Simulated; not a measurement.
# TiPbSe3 (built on the sites of a database entry of HfPbO3): phonon inputs changed, part 2 of 2

Aim: a phonon run on TiPbSe3 (built on the sites of a database entry of HfPbO3) at the usual settings, then tests of other inputs against it.

DFT PBEsol, scalar-relativistic, plane waves, PAW.

So far, highest frequency on the path or at a solved wavevector (cm⁻¹): step 3 (response at finite wavevector) 278.

The structure was built from a prototype and need not be the compound's stable phase.

### 4. Test: a path without a q mesh

The change under test: a path without a q mesh. Against the base run the input also has a cap on SCF iterations.

Input file input.yaml:

```yaml
crystal:
  lattice:
    - [4.9321777088, 0.0, 0.0]
    - [0.0, 4.9321777088, 0.0]
    - [0.0, 0.0, 4.9321777088]
  atoms:
    - { symbol: Ti, position: [0.5, 0.5, 0.5] }
    - { symbol: Pb, position: [0.0, 0.0, 0.0] }
    - { symbol: Se, position: [0.0, 0.5, 0.5] }
    - { symbol: Se, position: [0.5, 0.0, 0.5] }
    - { symbol: Se, position: [0.5, 0.5, 0.0] }
kpoints:
  mp_grid: { grid: [8, 8, 8] }
hamiltonian:
  xc: pbesol
scf:
  occupations: { method: methfessel_paxton, width: 0.2 }
  max_iter: 50
output:
  eigenvalues: true
phonons:
  method: dfpt
  qpath: { path: [[0, 0, 0], [0.5, 0, 0]], npoints: 10 }
```

On the command line:

```
dft run input.yaml --threads 8 --pin off --max-ram 14336MiB --backend cpu --events-out ev --progress --plain --runs-dir out
```

Numbers of over 12 decimals in the logs are rounded to 6 here.

What it wrote:

```text
Error: invalid value for `phonons.qpath`: set with method: dfpt but no qmesh — the dispersion is interpolated from the force constants that qmesh's solves give; without qmesh the run has at most the zone centre's force constants, and it interpolates nothing from them; set qmesh ([4, 4, 4], say), the mesh of wave vectors that is solved, alongside qpath
```

Wall time 0.02 s (8 threads of Arm Neoverse V2, shared host); peak memory 0.031 GiB.

The program refused the input before any cycle.

The program's message: “Error: invalid value for `phonons.qpath`: set with method: dfpt but no qmesh — the dispersion is interpolated from the force constants that qmesh's solves give; without qmesh the run has at most the z …”

The fault put into the input: a path without a q mesh.

### 5. Test: a typed displacement of 0.002 Å

The change under test: a typed displacement of 0.002 Å. A short step drowns in force noise and a long one picks up anharmonic terms. Against the base run the input also has finite displacements, to which this key belongs, in place of linear response, in the unit cell.

input.yaml: that of step 4 with these lines changed.

```diff
@@ -17,3 +17,2 @@
   occupations: { method: methfessel_paxton, width: 0.2 }
-  max_iter: 50
 output:
@@ -21,3 +20,4 @@
 phonons:
-  method: dfpt
-  qpath: { path: [[0, 0, 0], [0.5, 0, 0]], npoints: 10 }
+  method: fd
+  supercell: [1, 1, 1]
+  amplitude: 0.002
```

What it wrote:

```text
[...]
Crystal: 5 atoms, lattice volume = 119.982 Å³
Basis set: ecut = 420 eV, 2325 PW (Γ), exchange–correlation on 72×72×72 points (8 copies of the dense FFT grid, shifted against one another)
Bands: 45, of which v1, the nominal top of the filled ones, is band 37 counted from 1 (36 counted from 0)
Symmetry: 48 space group operations
k-points: 35 of 512
[...]
SCF iter   1: F=—  HF=-30504.419132 eV  |F-HF|=—  |Δ(HF+E_count)|=         —  Δρ=7.09e-3  dr2=9.22e-2  ethr=1.77e-3  ⟨swp⟩=6.5  Hψ=5825  notcnv=0
[...]
SCF iter  11: F=-30504.408438 eV  HF=-30504.408438 eV  |F-HF|=0.00e0  |Δ(HF+E_count)|=  1.09e-11  S|Δr|=    0.00e0  Δρ=4.21e-8  dr2=2.78e-12  ethr=1.00e-12  ⟨swp⟩=7.7  Hψ=5565  notcnv=0
SCF 1 converged in 11 iterations: F = -30504.408438 eV  dr2 = 2.78e-12
[...]
Symmetry: 6 space group operations
k-points: 65 of 512 (time reversal used)
[...]
SCF iter   8: F=-30504.408442 eV  HF=-30504.408442 eV  |F-HF|=0.00e0  |Δ(HF+E_count)|=  1.09e-11  S|Δr|=    0.00e0  Δρ=1.46e-8  dr2=3.50e-13  ethr=1.00e-12  ⟨swp⟩=4.7  Hψ=10605  notcnv=0
SCF 2 converged in 8 iterations: F = -30504.408442 eV  dr2 = 3.50e-13
[...]
SCF iter   9: F=-30504.408431 eV  HF=-30504.408431 eV  |F-HF|=7.28e-12  |Δ(HF+E_count)|=  7.28e-12  S|Δr|=    0.00e0  Δρ=2.06e-8  dr2=7.07e-13  ethr=1.00e-12  ⟨swp⟩=5.0  Hψ=12461  notcnv=0
SCF 3 converged in 9 iterations: F = -30504.408431 eV  dr2 = 7.07e-13
Symmetry: 2 space group operations
k-points: 150 of 512 (time reversal used)
[...]
SCF iter   8: F=-30504.408431 eV  HF=-30504.408431 eV  |F-HF|=1.46e-11  |Δ(HF+E_count)|=    0.00e0  S|Δr|=    0.00e0  Δρ=3.07e-8  dr2=1.85e-12  ethr=1.00e-12  ⟨swp⟩=4.3  Hψ=30324  notcnv=0
SCF 4 converged in 8 iterations: F = -30504.408431 eV  dr2 = 1.85e-12
SCF converged after 11 iterations
[...]
Free energy (F): -30504.408438 eV
[...]
Internal energy: -30504.406291 eV  (E = F + TS)
E sigma→0 (E₀):  -30504.407901 eV
Entropy (-TS):   -0.002146 eV (-0.429 meV/atom)
Fermi energy:    9.885978 eV
[...]
--- Band table (eV; the first three rows and the last of 35) ---
  k-point 0: bands = [... 33 lower, 8.4821, 9.0025, 9.0025, 9.0025, 9.4812, 9.4812, 9.4812, 10.8544, ... 4 higher]
  k-point 1: bands = [... 33 lower, 8.3784, 8.5783, 8.8941, 8.8941, 9.4865, 9.9445, 9.9445, 10.8601, ... 4 higher]
  k-point 2: bands = [... 33 lower, 8.0792, 8.1523, 8.9684, 8.9684, 9.4993, 10.5094, 10.5094, 10.8703, ... 4 higher]
  k-point 34: bands = [... 33 lower, 6.1584, 10.0941, 10.0941, 10.0941, 10.6898, 10.6898, 10.6898, 14.0194, ... 4 higher]
--- Phonons: 3 displaced members + reference (amplitude 0.002 Å, Σ member SCF iterations 25) ---
  symmetry images taken by strict's conditions (phonons.symmetry_images: auto; settled by no image being taken that strict refuses)
  ASR residual: 1.197e-3 → 0.000e0 eV/Å²; symmetrization residual: 3.298e-4 eV/Å²
  largest component of a force at the reference: 1.1e-28 eV/Å
  ASR residual per site (eV/Å²): 1.20e-3 3.38e-5 2.09e-4 2.09e-4 2.09e-4
[...]
```

Wall time 19 s (8 threads); peak memory 0.99 GiB; 2.3 min of CPU time.

This step gave:

| Property | Result |
| --- | --- |
| sum-rule residual before enforcement | 0.001197 eV/Å² |
| lowest optical zone-centre mode | -81.86 cm⁻¹ |

Patterns of degenerate modes are one choice out of their space. Modes at Γ, with each element's share of the kinetic energy (negative means imaginary):

```csv
mode,frequency (cm⁻¹),symmetry,Ti %,Pb %,Se %
1,-81.9,T1u,3,39,57
2,-81.9,T1u,3,39,57
3,-81.9,T1u,3,39,57
4,-63.8,T2u,0,0,100
5,-63.8,T2u,0,0,100
6,-63.8,T2u,0,0,100
7,-41.5,T1u,55,18,26
8,-41.5,T1u,55,18,26
9,-41.5,T1u,55,18,26
10,0.0,acoustic,10,42,48
11,0.0,acoustic,10,42,48
12,0.0,acoustic,10,42,48
13,251.7,T1u,32,0,68
14,251.7,T1u,32,0,68
15,251.7,T1u,32,0,68
```

With finite displacements and a typed displacement of 0.002 Å in place of linear response, the modes at Γ move by less than 0.1 cm⁻¹.

### 6. What came out

| Property | Result |
| --- | --- |
| highest optical mode at the zone centre (no LO-TO term), base | 252 cm⁻¹ |
| lowest optical zone-centre mode, base | -81.9 cm⁻¹ |
| highest optical mode at the zone centre (no LO-TO term), a typed displacement of 0.002 Å | 252 cm⁻¹ |
| lowest optical zone-centre mode, a typed displacement of 0.002 Å | -81.9 cm⁻¹ |

In words: With a path without a q mesh the run was refused at the start: a path without a q mesh. With finite displacements and a typed displacement of 0.002 Å in place of linear response, the modes at Γ move by less than 0.1 cm⁻¹. The base run itself has imaginary modes: it ran to its end, but the structure is not a minimum. With no gap, or one that is small against the smearing, the frequencies hang on the k mesh and the smearing, most of all near Kohn anomalies. Spin-orbit coupling is left out, which can matter for the heavy elements here. The starting cell was built on a prototype and not taken from a measurement, so the phase need not exist. These are harmonic frequencies at zero temperature: anharmonic shifts, linewidths and thermal expansion are left out.

[Logs are printed without paths, hosts, clocks, repeated set-up lines and the standing remarks that a program may print on its own settings, such as how far it seeks lower states.]

[Hosts, paths, dates, database ids (printed as entryN), source tags and the programs' standing remarks are cut or masked in the printed files.]
